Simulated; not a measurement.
# What other settings do to the phonons of NaF(001) slab, 2 layers, part 2 of 2

Aim: a phonon run on NaF(001) slab, 2 layers at the usual settings, then tests of other inputs against it.

DFT PBEsol, scalar-relativistic, plane waves, PAW.

So far. Step 2 (Zone-centre response): Before it was imposed, the acoustic sum rule was missed by 0.0034 eV/Å² and the charge sum rule by 7.3e-5 e. Small misses are needed for a sound result but don't prove that mesh and cutoff are converged. The lowest optical mode is real, 103 cm⁻¹.

## 3. The dispersion

Stability and thermal properties need the whole zone. Linear response on a 4×4×1 q mesh gives force constants as far as a supercell of that size would, and the tensors from the zone-centre run are typed in so that the long-range dipole term is interpolated apart.

input.yaml

```yaml
crystal:
  lattice:
    - [2.2573341426, 2.2573341426, 0.0]
    - [-2.2573341426, 2.2573341426, 0.0]
    - [0.0, 0.0, 28.42996954]
  atoms:
    - { symbol: F, position: [0.5, 0.5, 0.2279321711] }
    - { symbol: F, position: [0.0, 0.0, 0.3107599291] }
    - { symbol: Na, position: [0.0, 0.0, 0.2288390565] }
    - { symbol: Na, position: [0.5, 0.5, 0.3098530437] }
  periodic: [true, true, false]
kpoints:
  mp_grid: { grid: [8, 8, 1] }
hamiltonian:
  xc: pbesol
scf:
  occupations: { method: fixed }
output:
  eigenvalues: true
phonons:
  method: dfpt
  qmesh: [4, 4, 1]
  temperatures: { t_max: 1000, t_step: 50 }
  qpath:
    path: [[0.0, 0.0, 0.0], [0.0, 0.5, 0.0], [0.5, 0.5, 0.0], [0.0, 0.0, 0.0]]
    npoints: 10
  isolated: true
  non_analytic_term:
    high_frequency_dielectric_tensor: [[1.1571, 0.0, 0.0], [0.0, 1.1571, 0.0], [0.0, 0.0, 1.0892]]
    born_effective_charges:
      - { species: F, tensor: [[-1.0208, 0.0, 0.0], [0.0, -1.0208, 0.0], [0.0, 0.0, -0.5264]] }
      - { species: F, tensor: [[-1.0208, 0.0, 0.0], [0.0, -1.0208, 0.0], [0.0, 0.0, -0.5264]] }
      - { species: Na, tensor: [[1.0208, 0.0, 0.0], [0.0, 1.0208, 0.0], [0.0, 0.0, 0.5264]] }
      - { species: Na, tensor: [[1.0208, 0.0, 0.0], [0.0, 1.0208, 0.0], [0.0, 0.0, 0.5264]] }
    source: "zone-centre run at this cell"
```

Started as:

```sh
dft run input.yaml --threads 8 --pin off --max-ram 14336MiB --backend cpu --events-out ev --progress --plain --runs-dir out
```

Numbers of over 12 decimals in the logs are rounded to 6 here.

The program printed:

```text
Warning: phonons: the dynamical matrix that this run interpolates holds no multipole term above the dipole-dipole one, and a site of this crystal is no centre of inversion, so its interpolated transverse optical and acoustic branches and sound speeds can stay off near Gamma, and the density of states and the thermodynamics with them. What a run solves at a wave vector of phonons.qpoints, Gamma apart, where the deck admits one, is free of this, and under fd what a larger phonons.supercell samples
[...]
Crystal: 4 atoms, lattice volume = 289.733 Å³
Basis set: ecut = 420 eV, 5695 PW (Γ), exchange–correlation on 48×48×384 points (8 copies of the dense FFT grid, shifted against one another)
Bands: 20, of which v1, the nominal top of the filled ones, is band 16 counted from 1 (15 counted from 0)
Symmetry: 16 space group operations
k-points: 15 of 64 (irreducible under 8 space group operations)
[...]
SCF iter   1: F=—  HF=-4557.492178 eV  |F-HF|=—  |Δ(HF+E_count)|=         —  Δρ=4.76e-3  dr2=3.96e-2  ethr=1.77e-3  ⟨swp⟩=5.2  Hψ=1238  notcnv=0  defer=22
[...]
SCF iter   9: F=-4557.479735 eV  HF=-4557.479735 eV  |F-HF|=3.64e-12  |Δ(HF+E_count)|=  5.46e-11  Δρ=1.03e-8  dr2=1.92e-13  ethr=1.00e-12  ⟨swp⟩=14.5  Hψ=2437  notcnv=0
SCF 1 converged in 9 iterations: F = -4557.479735 eV  dr2 = 1.92e-13
[...]
NSCF: frozen V_eff on 15 k-points
[...]
DFPT response loops at q = (0, 0, 0) (fractional): preconditioner auto → none (the input reference at scf.mixing.eps_inf says where Resta's filter doesn't serve); β = 0.50; Broyden in place of MSR1
[...]
SCF converged after 9 iterations
Free energy (F): -4557.479735 eV
[...]
Internal energy: -4557.479735 eV  (E = F + TS)
E sigma→0 (E₀):  -4557.479735 eV
Fermi energy:    -6.830234 eV
[...]
--- Band table (eV; the first three rows and the last of 15) ---
  k-point 0: bands = [... 12 lower, -7.0244, -7.0244, -6.8302, -6.8302, -1.0622 (-1.0622°), -0.5786 (-0.5797°), 0.3037, 0.4648]
  k-point 1: bands = [... 12 lower, -7.0259, -7.0093, -6.9962, -6.8468, -0.7694 (-0.7695°), -0.3569 (-0.3579°), 0.5483, 0.6942]
  k-point 2: bands = [... 12 lower, -7.2951, -7.0269, -6.9949, -6.8899, 0.0260 (0.0259°), 0.2990 (0.2981°), 1.2682, 1.3787]
  k-point 14: bands = [... 12 lower, -7.4494, -7.4494, -7.0793, -7.0793, 5.7317, 5.7317, 6.1098, 6.1098]
  ° read free of the cell's end (the report's vacuum.weakly_bound_levels)
--- Phonons (Γ-DFPT): 8 representative perturbations + reference (Σ response iterations 33) ---
  ASR residual: 3.418e-3 → 0.000e0 eV/Å²; symmetrization residual: 7.681e-6 eV/Å²
[...]
ASR residual per site (eV/Å²): 1.28e-3 1.11e-3 2.97e-3 3.42e-3
[...]
--- Phonons (arbitrary-q DFPT): 6 irreducible q on the 4×4×1 mesh ---
  q = [0.0000, 0.0000, 0.0000] (star 1, of the zone-centre solve; hermiticity 3.67e-6, symmetrization 7.13e-13, taken by the last average 2.67e-5): -0.00 0.00 0.00 102.57 102.57 185.95 266.77 284.88 284.88 290.80 290.80 335.51
  q = [0.0000, 0.2500, 0.0000] (star 4, 8 solved perturbations in 416 linear systems a pass and spin channel, the states on 64 of 64 k-point pairs; hermiticity 2.58e-6, symmetrization 3.00e-10, taken by the last average 2.14e-5): 54.35 107.14 140.22 151.30 190.86 199.90 216.43 218.30 264.65 267.77 329.61 378.38
[...]
q = [0.2500, 0.2500, 0.0000] (star 4, 12 solved perturbations on 36 of 64 k-point pairs; hermiticity 2.65e-6, symmetrization 2.29e-10, taken by the last average 1.87e-5): 71.61 123.13 171.84 181.72 183.82 188.89 225.40 233.69 287.70 295.28 302.49 334.50
[...]
sum rule: each row above includes the acoustic sum rule's correction from the zone centre's row sums; it moved no ω² by more than (6.36 cm⁻¹)²
  mesh force constants: q→R imaginary residual 1.37e-18; ASR residual 3.418e-3 → 0.000e0 eV/Å²; symmetrization residual 8.882e-16 eV/Å²
  interpolated dispersion: 31 rows × 12 modes
  density of states and harmonic sums: on the 20×20×1 q-mesh, interpolated from the force constants of a 4×4×1 supercell (with the dipole–dipole term of supplied tensors)
  largest difference from the sums on the solved wave vectors: F 4.83e-2 eV, S 6.29e-5 and C_V 1.46e-5 eV/K
  zero-point energy: 0.160018 eV/cell   skipped modes (ω ≤ 0): 4, of them read as no rigid motion or as one in doubt: 1 (1.000e-2 modes/cell left out, lowest -0.27 cm⁻¹)   left out of the sums: 1.46e-3 of the cell's modes: C_V's classical limit lies that fraction below 3 k_B per atom; for a crystal, a wire or a layer, F and S can be off by more, and a phonons.interpolated_qmesh denser along its periods is the remedy for the sampling
```

The job ended after 3.9 min (8 threads of Arm Neoverse N1, shared host; peak memory 1.4 GiB; 29 min of CPU time).

Numbers from this step:

| Quantity | Value |
| --- | --- |
| sum-rule residual before enforcement | 0.003418 eV/Å² |
| lowest frequency on the path | -0.2722 cm⁻¹ |
| highest frequency on the path or at a solved wavevector | 379 cm⁻¹ |
| lowest mode on the q mesh (acoustic modes at Γ apart) | 54.35 cm⁻¹ |

Frequencies (cm⁻¹) solved at each irreducible wavevector; negative means imaginary. Frequencies by wavevector, by row:

```
q in reciprocal lattice units  star  mode 1  mode 2  mode 3  mode 4  mode 10  mode 11  mode 12
                        0 0 0     1       0       0       0   102.6    290.8    290.8    335.5
                     0 0.25 0     4    54.4   107.1   140.2   151.3    267.8    329.6    378.4
                     0 -0.5 0     2   133.7   133.7   179.1   179.1    281.9    322.2    322.2
                  0.25 0.25 0     4    71.6   123.1   171.8   181.7    295.3    302.5    334.5
                  0.25 -0.5 0     4   120.8   120.8   165.2   165.2    288.4    306.8    306.8
                  -0.5 -0.5 0     1   109.1   109.1   173.7   173.7    305.4    314.1    314.1
```

Symmetry leaves 6 wavevectors to solve. The lowest mode among them, the acoustic zeros apart, lies at q = (0, 0.25, 0) and is real, 54.4 cm⁻¹.

## 4. Test: a larger cell

The change under test: a larger cell. A larger cell should soften most modes. Against the base run the input also has a 2×2×1 q mesh, its own field response in place of the typed tensors and a cap on SCF iterations.

input.yaml

```yaml
crystal:
  lattice:
    - [2.3927741911, 2.3927741911, 0.0]
    - [-2.3927741911, 2.3927741911, 0.0]
    - [0.0, 0.0, 30.1357677124]
  atoms:
    - { symbol: F, position: [0.5, 0.5, 0.2279321711] }
    - { symbol: F, position: [0.0, 0.0, 0.3107599291] }
    - { symbol: Na, position: [0.0, 0.0, 0.2288390565] }
    - { symbol: Na, position: [0.5, 0.5, 0.3098530437] }
  periodic: [true, true, false]
kpoints:
  mp_grid: { grid: [8, 8, 1] }
hamiltonian:
  xc: pbesol
scf:
  occupations: { method: fixed }
  max_iter: 90
output:
  eigenvalues: true
phonons:
  method: dfpt
  dielectric: true
  qmesh: [2, 2, 1]
  temperatures: { t_max: 1000, t_step: 50 }
  qpath:
    path: [[0.0, 0.0, 0.0], [0.0, 0.5, 0.0], [0.5, 0.5, 0.0], [0.0, 0.0, 0.0]]
    npoints: 10
  isolated: true
```

The program printed:

```text
[...]
Crystal: 4 atoms, lattice volume = 345.077 Å³
Basis set: ecut = 420 eV, 6725 PW (Γ), exchange–correlation on 48×48×432 points (8 copies of the dense FFT grid, shifted against one another)
Bands: 20, of which v1, the nominal top of the filled ones, is band 16 counted from 1 (15 counted from 0)
Symmetry: 16 space group operations
k-points: 21 of 64 (irreducible under 2 space group operations, time reversal used)
[...]
SCF iter   1: F=—  HF=-4557.299819 eV  |F-HF|=—  |Δ(HF+E_count)|=         —  Δρ=4.02e-3  dr2=3.37e-2  ethr=1.77e-3  ⟨swp⟩=4.8  Hψ=1691  notcnv=0  defer=35
[...]
SCF iter   9: F=-4557.289915 eV  HF=-4557.289915 eV  |F-HF|=6.55e-11  |Δ(HF+E_count)|=  3.38e-10  Δρ=7.29e-8  dr2=1.19e-11  ethr=1.00e-12  ⟨swp⟩=14.1  Hψ=3379  notcnv=0
SCF 1 converged in 9 iterations: F = -4557.289915 eV  dr2 = 1.19e-11
[...]
SCF converged after 9 iterations
Free energy (F): -4557.289915 eV
[...]
Internal energy: -4557.289915 eV  (E = F + TS)
E sigma→0 (E₀):  -4557.289915 eV
Fermi energy:    -6.743272 eV
[...]
--- Band table (eV; the first three rows and the last of 21) ---
  k-point 0: bands = [... 12 lower, -6.9005, -6.9005, -6.7433, -6.7433, -1.3372 (-1.3372°), -0.6719 (-0.6722°), 0.1794, 0.3648]
  k-point 1: bands = [... 12 lower, -6.8978, -6.8798, -6.8321, -6.7524, -1.0565 (-1.0565°), -0.4696 (-0.4699°), 0.3941, 0.5706]
  k-point 2: bands = [... 12 lower, -7.0819, -6.8881, -6.8212, -6.7769, -0.2993 (-0.2993°), 0.1244 (0.1241°), 1.0301, 1.1845]
  k-point 20: bands = [... 12 lower, -7.2443, -7.2443, -6.8943, -6.8943, 4.7327, 4.7327, 5.2969, 5.2969]
  ° read free of the cell's end (the report's vacuum.weakly_bound_levels)
[...]
ASR residual: 2.203e-3 → 0.000e0 eV/Å²; symmetrization residual: 7.720e-6 eV/Å²
[...]
ASR residual per site (eV/Å²): 2.78e-4 9.98e-4 2.20e-3 8.38e-4
[...]
ε∞ (high-frequency dielectric tensor):
        1.148884     0.000000     0.000000
        0.000000     1.148884     0.000000
        0.000000     0.000000     1.084026
[...]
0.357043     0.000000     0.000000
        0.000000     0.357043     0.000000
        0.000000     0.000000     0.201505
[...]
Born effective charges Z* (e; rows j = field, columns β = displacement):
    site 0:
        -1.05204   -0.00000    0.00000
        -0.00000   -1.05204    0.00000
         0.00000   -0.00000   -0.54832
    site 1:
        -1.05204   -0.00000    0.00000
        -0.00000   -1.05204    0.00000
        -0.00000    0.00000   -0.54832
    site 2:
         1.05204    0.00000    0.00000
         0.00000    1.05204    0.00000
         0.00000    0.00000    0.54832
    site 3:
         1.05204    0.00000    0.00000
         0.00000    1.05204    0.00000
         0.00000    0.00000    0.54832
  Z* charge neutrality: 1.563e-5 e pre-enforcement
[...]
optical modes at Γ without the LO–TO term, one row a degenerate level:
      ω (cm⁻¹)  modes    IR ((D/Å)²/amu)
        100.90      2             0.0000
        108.26      1             0.0000
        172.90      2             9.8188
        175.62      2             0.0000
        263.90      1             0.0000
        302.56      1             1.3336
--- Phonons (arbitrary-q DFPT): 3 irreducible q on the 2×2×1 mesh ---
[...]
interpolated dispersion: 31 rows × 12 modes
[...]
```

Elapsed: 1.9 min, on 8 threads; peak memory 1.3 GiB.

The run finished. A setting was moved off its sound value on purpose, so it serves as a test and not as the result.

The fault put into the input: a cell 6 % too long on each side.

## 5. Summary of results

```json
{
  "highest optical mode at the zone centre (no LO-TO term), base": "336 cm⁻¹",
  "lowest optical zone-centre mode, base": "103 cm⁻¹"
}
```

**Reading.** With a larger cell the modes at Γ move by up to 115.2 cm⁻¹, and the result is not to be trusted. In a sheet or slab the interpolated bending branch near Γ is rough, since the rotational sum rule isn't imposed. Dielectric tensors refer to the cell with its vacuum. The starting cell was built on a prototype and not taken from a measurement. These are harmonic frequencies at zero temperature: anharmonic shifts, linewidths and thermal expansion are left out.

[Logs are printed without paths, hosts, clocks, repeated set-up lines and the standing remarks that a program may print on its own settings, such as how far it seeks lower states.]

[Hosts, paths, dates, database ids (printed as entryN), source tags and the programs' standing remarks are cut or masked in the printed files.]
